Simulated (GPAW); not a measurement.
# Settings that the conductance of a Ge chain with one bond drawn out by 0.6 Å needs

How do the numerical settings move the conductance of a Ge chain with one bond drawn out by 0.6 Å?

Method: GPAW LCAO, PAW setups; Landauer transmission from Green's functions with principal layers (ASE), zero bias, in GPAW 26.7.0.

This is a report of a sequence of runs, with most program output left out.

### Step 1. Set-up

The cell holds 10 atoms: 10 Ge. Cell: a = 9.000 Å, b = 9.000 Å, c = 24.100 Å, α = 90.0°, β = 90.0°, γ = 90.0°. Regions: left lead, 5 atoms (5 Ge); right lead, 5 atoms (5 Ge). Vacuum lies along a and b. The structure is stacked along c, and the current runs across the ab planes.

### Step 2. The reference run

All settings start at ordinary values; they are then varied in turn, with meshes following the cell where its length changes.

File run.py:

```python
import json
import numpy as np
from ase import Atoms
from ase.transport.calculators import TransportCalculator
from gpaw import GPAW, FermiDirac
from gpaw.lcao.tools import get_lcao_hamiltonian
from scipy.linalg import eigh

# The junction with lead layers at both ends, along the third cell vector
device = Atoms(
    ['Ge', 'Ge', 'Ge', 'Ge', 'Ge', 'Ge', 'Ge', 'Ge', 'Ge', 'Ge'],
    positions=[
        [4.50000, 4.50000, 1.17500],
        [4.50000, 4.50000, 3.52500],
        [4.50000, 4.50000, 5.87500],
        [4.50000, 4.50000, 8.22500],
        [4.50000, 4.50000, 10.57500],
        [4.50000, 4.50000, 13.52500],
        [4.50000, 4.50000, 15.87500],
        [4.50000, 4.50000, 18.22500],
        [4.50000, 4.50000, 20.57500],
        [4.50000, 4.50000, 22.92500]],
    cell=[[9.0, 0.0, 0.0], [0.0, 9.0, 0.0], [0.0, 0.0, 24.1]],
    pbc=True)

# One principal layer of the lead: the first 3 atoms of the device
lead = Atoms(
    ['Ge', 'Ge', 'Ge'],
    positions=[
        [4.50000, 4.50000, 1.17500],
        [4.50000, 4.50000, 3.52500],
        [4.50000, 4.50000, 5.87500]],
    cell=[[9.0, 0.0, 0.0], [0.0, 9.0, 0.0], [0.0, 0.0, 7.05]],
    pbc=True)

settings = dict(mode='lcao', basis='dzp', xc='LDA', h=0.2,
                occupations=FermiDirac(0.1), maxiter=250,
                mixer=dict(beta=0.1, nmaxold=8, weight=100.0),
                convergence=dict(density=0.0001))
energies = np.arange(-3, 3 + 1e-9, 0.075)
eta = 0.0001
n1, n2 = 1, 1
# k and -k transmit alike, so half of the mesh across the current serves
mesh = [(i, j) for i in range(n1) for j in range(n2) if (i, j) <= (-i % n1, -j % n2)]
weights = np.array([1 if (i, j) == (-i % n1, -j % n2) else 2 for i, j in mesh]) / (n1 * n2)

# [... helper functions left out ...]
fermi_lead = ground_state(lead, (1, 1, 16), 'lead.txt')
fermi_device = ground_state(device, (1, 1, 3), 'device.txt')
# [... loop over the mesh left out, but for ...]
        # Shift the lead onto the potential of the device's first layer
        shift = ((H[:, 0, 0] - H0[:, 0, 0]) / S0[0, 0]).real.mean()
# [...]
kT = 8.617333e-5 * 200
bias = [0.1, 0.2, 0.5, 1.0, 1.5, 2.0]
# [... integrals and printing left out ...]
```

The run is started by

```bash
OMP_NUM_THREADS=1 OPENBLAS_NUM_THREADS=1 python run.py
```

It took 22 s on 1 thread of Intel Xeon 6975P-C (Granite Rapids), shared host; peak memory 0.78 GiB.

This step gave:

```
conductance                                    : 2.236 G₀
largest coupling past the next principal layer : 9.55e-6 eV
largest misfit of the first principal layer    : 0.08105 eV
shift that aligns the lead                     : -0.003846 eV
basis functions of the junction                : 130
basis functions of a principal layer           : 39
transmission at the Fermi level (one spin)     : 2.239
```

One spin. The transmission, zone mean by energy, zero at the Fermi level:

| energy (eV) | transmission, zone mean |
| --- | --- |
| -3.00 | 0.580 |
| -2.85 | 0.638 |
| -2.70 | 0.659 |
| -2.55 | 0.673 |
| -2.33 | 0.689 |
| -2.17 | 0.698 |
| -2.02 | 0.706 |
| -1.88 | 0.714 |
| -1.73 | 0.721 |
| -1.57 | 0.727 |
| -1.35 | 0.736 |
| -1.20 | 0.742 |
| -1.05 | 0.840 |
| -0.90 | 1.20 |
| -0.75 | 1.41 |
| -0.60 | 1.61 |
| -0.38 | 1.93 |
| -0.23 | 2.12 |
| -0.07 | 2.22 |
| 0.00 | 2.24 |
| 0.07 | 2.24 |
| 0.23 | 2.20 |
| 0.38 | 2.13 |
| 0.60 | 2.02 |
| 0.75 | 1.96 |
| 0.90 | 1.92 |
| 1.05 | 1.90 |
| 1.20 | 1.90 |
| 1.35 | 1.91 |
| 1.57 | 1.94 |
| 1.73 | 1.95 |
| 1.88 | 1.97 |
| 2.02 | 1.99 |
| 2.17 | 1.99 |
| 2.33 | 2.00 |
| 2.55 | 2.00 |
| 2.70 | 1.99 |
| 2.85 | 1.97 |
| 3.00 | 1.95 |

Not self-consistent under bias; the bias window is split evenly. Current through one cell, from the zero-bias transmission against bias:

| bias (V) | current through one cell, from the zero-bias transmission (μA) |
| --- | --- |
| 0.100 | 17.3 |
| 0.200 | 34.6 |
| 0.500 | 85.3 |
| 1.000 | 164 |
| 1.500 | 233 |
| 2.000 | 294 |

Couplings past the next layer reach 9.5e-6 eV, small enough to drop; the matrix elements of the cell's first layer differ from the bulk lead's by up to 0.081 eV. That layer keeps its own values in the calculation, and only beyond it is the lead taken as perfect. The Fermi levels of lead and junction count from different zeros of potential, one for each periodic cell; with both set to zero, the small remaining shift is what aligns them. By hand: G = 2.236 × 77.48 μS = 173 μS, a resistance of 5.77 kΩ; at 0.1 V a linear junction would pass 17.3 μA, and the integral over the bias window gives 17.3 μA.

### Step 3. Grid spacing: h = 0.3

The real-space grid carries density and potential; a coarse one breaks translation symmetry along the lead and scatters electrons that should pass.

run.py, as its differences from that of step 2:

```diff
@@ -35,3 +35,3 @@
 
-settings = dict(mode='lcao', basis='dzp', xc='LDA', h=0.2,
+settings = dict(mode='lcao', basis='dzp', xc='LDA', h=0.3,
                 occupations=FermiDirac(0.1), maxiter=250,
```

Elapsed: 10 s, on 1 thread; peak memory 0.3 GiB.

This step gave:

| Property | Result |
| --- | --- |
| conductance | 2.235 G₀ |
| largest coupling past the next principal layer | 9.52e-6 eV |
| largest misfit of the first principal layer | 0.08428 eV |
| shift that aligns the lead | -0.002682 eV |
| transmission at the Fermi level (one spin) | 2.238 |

One spin. Table of transmission, zone mean by energy, zero at the Fermi level:

energy (eV), transmission, zone mean and a bar from the least value:
```
  -3.0000       0.57 
  -2.7750       0.65 #
  -2.4750       0.68 ##
  -2.2500       0.69 ##
  -2.0250       0.70 ###
  -1.7250       0.72 ###
  -1.5000       0.73 ###
  -1.2750       0.74 ###
  -0.9750       1.03 ########
  -0.7500       1.41 ###############
  -0.5250       1.71 #####################
  -0.2250       2.12 ############################
   0.0000       2.24 ##############################
   0.0750       2.24 ##############################
   0.2250       2.20 #############################
   0.5250       2.05 ###########################
   0.7500       1.96 #########################
   0.9750       1.91 ########################
   1.2750       1.90 ########################
   1.5000       1.93 ########################
   1.7250       1.95 #########################
   2.0250       1.98 #########################
   2.2500       2.00 ##########################
   2.4750       2.00 ##########################
   2.7750       1.98 #########################
   3.0000       1.95 #########################
```

Not self-consistent under bias; the bias window is split evenly. The current through one cell, from the zero-bias transmission by bias:

| bias (V) | current through one cell, from the zero-bias transmission (μA) |
| --- | --- |
| 0.100 | 17.3 |
| 0.200 | 34.6 |
| 0.500 | 85.3 |
| 1.000 | 164 |
| 1.500 | 233 |
| 2.000 | 294 |

The conductance equals that of the base run to 0.2 %.

### Step 4. Varying the grid spacing

run.py, as its differences from that of step 3:

```diff
@@ -35,3 +35,3 @@
 
-settings = dict(mode='lcao', basis='dzp', xc='LDA', h=0.3,
+settings = dict(mode='lcao', basis='dzp', xc='LDA', h=0.26,
                 occupations=FermiDirac(0.1), maxiter=250,
```

Wall time 13 s (1 thread); peak memory 0.46 GiB.

Numbers from this step:

```yaml
conductance: 2.236 G₀
largest_coupling_past_the_next_principal_layer: 9.54e-6 eV
largest_misfit_of_the_first_principal_layer: 0.08167 eV
shift_that_aligns_the_lead: -0.003244 eV
transmission_at_the_fermi_level_one_spin: 2.239
```

One spin. Table of transmission, zone mean by energy, zero at the Fermi level:

| energy (eV) | transmission, zone mean |
| --- | --- |
| -3.0000 | 0.577 |
| -2.7750 | 0.650 |
| -2.4750 | 0.679 |
| -2.2500 | 0.694 |
| -2.0250 | 0.706 |
| -1.7250 | 0.720 |
| -1.5000 | 0.730 |
| -1.2750 | 0.738 |
| -0.9750 | 1.03 |
| -0.7500 | 1.41 |
| -0.5250 | 1.71 |
| -0.2250 | 2.12 |
| 0.0000 | 2.24 |
| 0.0750 | 2.24 |
| 0.2250 | 2.20 |
| 0.5250 | 2.05 |
| 0.7500 | 1.96 |
| 0.9750 | 1.91 |
| 1.2750 | 1.91 |
| 1.5000 | 1.93 |
| 1.7250 | 1.95 |
| 2.0250 | 1.98 |
| 2.2500 | 2.00 |
| 2.4750 | 2.00 |
| 2.7750 | 1.98 |
| 3.0000 | 1.95 |

Not self-consistent under bias; the bias window is split evenly. Table of current through one cell, from the zero-bias transmission by bias:

| bias (V) | current through one cell, from the zero-bias transmission (μA) |
| --- | --- |
| 0.100 | 17.3 |
| 0.200 | 34.6 |
| 0.500 | 85.3 |
| 1.000 | 164 |
| 1.500 | 233 |
| 2.000 | 294 |

The conductance equals that of the base run to 0.2 %.

### Step 5. Varying the grid spacing

run.py, as its differences from that of step 4:

```diff
@@ -35,3 +35,3 @@
 
-settings = dict(mode='lcao', basis='dzp', xc='LDA', h=0.26,
+settings = dict(mode='lcao', basis='dzp', xc='LDA', h=0.22,
                 occupations=FermiDirac(0.1), maxiter=250,
```

Run time: 16 s. Hardware: 1 thread; peak memory 0.61 GiB.

The conductance equals that of the base run to 0.2 %.

### Step 6. Grid spacing: h = 0.16

run.py, as its differences from that of step 5:

```diff
@@ -35,3 +35,3 @@
 
-settings = dict(mode='lcao', basis='dzp', xc='LDA', h=0.22,
+settings = dict(mode='lcao', basis='dzp', xc='LDA', h=0.16,
                 occupations=FermiDirac(0.1), maxiter=250,
```

Elapsed: 49 s, on 1 thread; peak memory 1.4 GiB.

The conductance equals that of the base run to 0.2 %.

### Step 7. Varying the grid spacing

run.py, as its differences from that of step 6:

```diff
@@ -35,3 +35,3 @@
 
-settings = dict(mode='lcao', basis='dzp', xc='LDA', h=0.16,
+settings = dict(mode='lcao', basis='dzp', xc='LDA', h=0.14,
                 occupations=FermiDirac(0.1), maxiter=250,
```

The job ended after 78 s (1 thread; peak memory 2 GiB).

The conductance equals that of the base run to 0.2 %.

### Step 8. Convergence in the grid spacing

The runs and the base run on one axis.

This step: convergence of the conductance (GPAW 26.7.0).

The conductance stays at 2.24 G₀ for grid spacing from 0.14 to 0.3 Å.

### Step 9. Varying the broadening: eta = 1e-06

The broadening keeps the Green's functions finite; too large a value absorbs electrons where channels are open and leaks them where none are.

This step: GPAW LCAO, PAW setups; Landauer transmission from Green's functions with principal layers (ASE), zero bias (GPAW 26.7.0).

run.py, as its differences from that of step 7:

```diff
@@ -35,3 +35,3 @@
 
-settings = dict(mode='lcao', basis='dzp', xc='LDA', h=0.14,
+settings = dict(mode='lcao', basis='dzp', xc='LDA', h=0.2,
                 occupations=FermiDirac(0.1), maxiter=250,
@@ -40,3 +40,3 @@
 energies = np.arange(-3, 3 + 1e-9, 0.075)
-eta = 0.0001
+eta = 1e-06
 n1, n2 = 1, 1
```

Run time: 21 s. Hardware: 1 thread; peak memory 0.78 GiB.

Numbers from this step:

* conductance: 2.238 G₀
* largest misfit of the first principal layer: 0.08105 eV
* shift that aligns the lead: -0.003846 eV
* transmission at the Fermi level (one spin): 2.241

One spin. The transmission, zone mean by energy, zero at the Fermi level:

| energy (eV) | transmission, zone mean |
| --- | --- |
| -3.0000 | 0.580 |
| -2.7750 | 0.651 |
| -2.4750 | 0.679 |
| -2.2500 | 0.694 |
| -2.0250 | 0.707 |
| -1.7250 | 0.721 |
| -1.5000 | 0.731 |
| -1.2750 | 0.739 |
| -0.9750 | 1.03 |
| -0.7500 | 1.42 |
| -0.5250 | 1.71 |
| -0.2250 | 2.12 |
| 0.0000 | 2.24 |
| 0.0750 | 2.24 |
| 0.2250 | 2.20 |
| 0.5250 | 2.05 |
| 0.7500 | 1.96 |
| 0.9750 | 1.91 |
| 1.2750 | 1.91 |
| 1.5000 | 1.93 |
| 1.7250 | 1.96 |
| 2.0250 | 1.99 |
| 2.2500 | 2.00 |
| 2.4750 | 2.00 |
| 2.7750 | 1.98 |
| 3.0000 | 1.95 |

Not self-consistent under bias; the bias window is split evenly. Table of current through one cell, from the zero-bias transmission by bias:

| bias (V) | current through one cell, from the zero-bias transmission (μA) |
| --- | --- |
| 0.100 | 17.3 |
| 0.200 | 34.6 |
| 0.500 | 85.4 |
| 1.000 | 164 |
| 1.500 | 234 |
| 2.000 | 295 |

The conductance equals that of the base run to 0.2 %.

### Step 10. Broadening: eta = 0.001

run.py, as its differences from that of step 9:

```diff
@@ -40,3 +40,3 @@
 energies = np.arange(-3, 3 + 1e-9, 0.075)
-eta = 1e-06
+eta = 0.001
 n1, n2 = 1, 1
```

The job ended after 21 s (1 thread; peak memory 0.78 GiB).

Numbers from this step:

- conductance: 2.216 G₀
- transmission at the Fermi level (one spin): 2.219

One spin. Table of transmission, zone mean by energy, zero at the Fermi level:

| energy (eV) | transmission, zone mean |
| --- | --- |
| -3.00 | 0.579 |
| -2.85 | 0.636 |
| -2.70 | 0.657 |
| -2.55 | 0.671 |
| -2.33 | 0.686 |
| -2.17 | 0.695 |
| -2.02 | 0.703 |
| -1.88 | 0.711 |
| -1.73 | 0.718 |
| -1.57 | 0.724 |
| -1.35 | 0.733 |
| -1.20 | 0.739 |
| -1.05 | 0.832 |
| -0.90 | 1.18 |
| -0.75 | 1.40 |
| -0.60 | 1.59 |
| -0.38 | 1.91 |
| -0.23 | 2.10 |
| -0.07 | 2.20 |
| 0.00 | 2.22 |
| 0.07 | 2.22 |
| 0.23 | 2.18 |
| 0.38 | 2.11 |
| 0.60 | 2.00 |
| 0.75 | 1.95 |
| 0.90 | 1.91 |
| 1.05 | 1.89 |
| 1.20 | 1.89 |
| 1.35 | 1.90 |
| 1.57 | 1.92 |
| 1.73 | 1.94 |
| 1.88 | 1.96 |
| 2.02 | 1.97 |
| 2.17 | 1.98 |
| 2.33 | 1.99 |
| 2.55 | 1.98 |
| 2.70 | 1.98 |
| 2.85 | 1.96 |
| 3.00 | 1.94 |

Not self-consistent under bias; the bias window is split evenly. Current through one cell, from the zero-bias transmission against bias:

| bias (V) | current through one cell, from the zero-bias transmission (μA) |
| --- | --- |
| 0.100 | 17.2 |
| 0.200 | 34.3 |
| 0.500 | 84.6 |
| 1.000 | 162 |
| 1.500 | 231 |
| 2.000 | 292 |

The conductance, 2.22 G₀, lies 0.9 % below that of the base run.

### Step 11. Broadening: eta = 0.01

run.py, as its differences from that of step 10:

```diff
@@ -40,3 +40,3 @@
 energies = np.arange(-3, 3 + 1e-9, 0.075)
-eta = 0.001
+eta = 0.01
 n1, n2 = 1, 1
```

Run time: 22 s. Hardware: 1 thread; peak memory 0.77 GiB.

The conductance, 2.03 G₀, lies 9.1 % below that of the base run.

### Step 12. Varying the broadening: eta = 0.05

run.py, as its differences from that of step 11:

```diff
@@ -40,3 +40,3 @@
 energies = np.arange(-3, 3 + 1e-9, 0.075)
-eta = 0.01
+eta = 0.05
 n1, n2 = 1, 1
```

Run time: 25 s. Hardware: 1 thread; peak memory 0.77 GiB.

The conductance, 1.40 G₀, lies 37 % below that of the base run.

### Step 13. Convergence in the broadening

This step: convergence of the conductance (GPAW 26.7.0).

Table of conductance by log10 of the broadening in eV:

| log10 of the broadening in eV | conductance (G₀) |
| --- | --- |
| -6.00 | 2.24 |
| -4.00 | 2.24 |
| -3.00 | 2.22 |
| -2.00 | 2.03 |
| -1.30 | 1.40 |

### Step 14. K-points along the lead: lead_nz = 2

The lead's own mesh along the current sets its density and potential; where the lead is aligned to the junction's end layer, a rigid shift drops out.

This step: GPAW LCAO, PAW setups; Landauer transmission from Green's functions with principal layers (ASE), zero bias (GPAW 26.7.0).

run.py, as its differences from that of step 12:

```diff
@@ -40,3 +40,3 @@
 energies = np.arange(-3, 3 + 1e-9, 0.075)
-eta = 0.05
+eta = 0.0001
 n1, n2 = 1, 1
@@ -47,3 +47,3 @@
 # [... helper functions left out ...]
-fermi_lead = ground_state(lead, (1, 1, 16), 'lead.txt')
+fermi_lead = ground_state(lead, (1, 1, 2), 'lead.txt')
 fermi_device = ground_state(device, (1, 1, 3), 'device.txt')
```

Elapsed: 20 s, on 1 thread; peak memory 0.78 GiB.

Numbers from this step:

| Quantity | Value |
| --- | --- |
| conductance | 2.189 G₀ |
| largest misfit of the first principal layer | 0.1216 eV |
| shift that aligns the lead | -0.1531 eV |
| transmission at the Fermi level (one spin) | 2.190 |

One spin. Transmission, zone mean against energy, zero at the Fermi level:

energy (eV), transmission, zone mean and a bar from the least value:
```
    -3.00       0.52 
    -2.85       0.60 #
    -2.70       0.62 ##
    -2.55       0.64 ##
    -2.33       0.67 ###
    -2.17       0.68 ###
    -2.02       0.70 ###
    -1.88       0.71 ###
    -1.73       0.72 ####
    -1.57       0.73 ####
    -1.35       0.75 ####
    -1.20       0.75 ####
    -1.05       0.76 ####
    -0.90       1.10 ##########
    -0.75       1.38 ###############
    -0.60       1.70 #####################
    -0.38       1.95 #########################
    -0.23       2.06 ###########################
    -0.07       2.15 #############################
     0.00       2.19 #############################
     0.07       2.22 ##############################
     0.15       2.23 ##############################
     0.23       2.22 ##############################
     0.38       2.17 #############################
     0.60       2.04 ###########################
     0.75       1.95 #########################
     0.90       1.89 ########################
     1.05       1.85 #######################
     1.20       1.86 #######################
     1.35       1.88 ########################
     1.57       1.95 #########################
     1.73       1.99 ##########################
     1.88       2.02 ##########################
     2.02       2.04 ###########################
     2.17       2.03 ###########################
     2.33       2.01 ##########################
     2.55       1.97 #########################
     2.70       1.94 #########################
     2.85       1.92 #########################
     3.00       1.92 #########################
```

Not self-consistent under bias; the bias window is split evenly. Current through one cell, from the zero-bias transmission against bias:

| bias (V) | current through one cell, from the zero-bias transmission (μA) |
| --- | --- |
| 0.100 | 16.9 |
| 0.200 | 33.9 |
| 0.500 | 84.0 |
| 1.000 | 164 |
| 1.500 | 235 |
| 2.000 | 294 |

The conductance, 2.19 G₀, lies 2.1 % below that of the base run.

### Step 15. Varying the k-points along the lead: lead_nz = 4

run.py, as its differences from that of step 14:

```diff
@@ -47,3 +47,3 @@
 # [... helper functions left out ...]
-fermi_lead = ground_state(lead, (1, 1, 2), 'lead.txt')
+fermi_lead = ground_state(lead, (1, 1, 4), 'lead.txt')
 fermi_device = ground_state(device, (1, 1, 3), 'device.txt')
```

The job ended after 21 s (1 thread; peak memory 0.78 GiB).

This step gave:

* conductance: 2.277 G₀
* largest coupling past the next principal layer: 9.69e-6 eV
* largest misfit of the first principal layer: 0.08663 eV
* shift that aligns the lead: -0.2648 eV
* transmission at the Fermi level (one spin): 2.281

One spin. Transmission, zone mean against energy, zero at the Fermi level:

| energy (eV) | transmission, zone mean |
| --- | --- |
| -3.00 | 0.629 |
| -2.85 | 0.673 |
| -2.70 | 0.689 |
| -2.55 | 0.698 |
| -2.33 | 0.706 |
| -2.17 | 0.710 |
| -2.02 | 0.713 |
| -1.88 | 0.716 |
| -1.73 | 0.718 |
| -1.57 | 0.722 |
| -1.35 | 0.727 |
| -1.20 | 0.732 |
| -1.05 | 0.784 |
| -0.90 | 1.27 |
| -0.75 | 1.44 |
| -0.60 | 1.53 |
| -0.38 | 1.91 |
| -0.23 | 2.16 |
| -0.07 | 2.28 |
| 0.00 | 2.28 |
| 0.07 | 2.26 |
| 0.23 | 2.18 |
| 0.38 | 2.09 |
| 0.60 | 2.00 |
| 0.75 | 1.97 |
| 0.90 | 1.95 |
| 1.05 | 1.95 |
| 1.20 | 1.94 |
| 1.35 | 1.94 |
| 1.57 | 1.92 |
| 1.73 | 1.92 |
| 1.88 | 1.93 |
| 2.02 | 1.94 |
| 2.17 | 1.96 |
| 2.33 | 1.99 |
| 2.55 | 2.02 |
| 2.70 | 2.03 |
| 2.85 | 2.02 |
| 3.00 | 1.99 |

Not self-consistent under bias; the bias window is split evenly. The current through one cell, from the zero-bias transmission by bias:

| bias (V) | current through one cell, from the zero-bias transmission (μA) |
| --- | --- |
| 0.100 | 17.6 |
| 0.200 | 35.2 |
| 0.500 | 86.5 |
| 1.000 | 164 |
| 1.500 | 232 |
| 2.000 | 294 |

The conductance, 2.28 G₀, lies 1.8 % above that of the base run.

(Part 1 of 2 ends here.)

[Logs are printed without paths, hosts, clocks, repeated set-up lines and the standing remarks that a program may print on its own settings, such as how far it seeks lower states.]

[Hosts, paths, dates, database ids (printed as entryN), source tags and the programs' standing remarks are cut or masked in the printed files.]
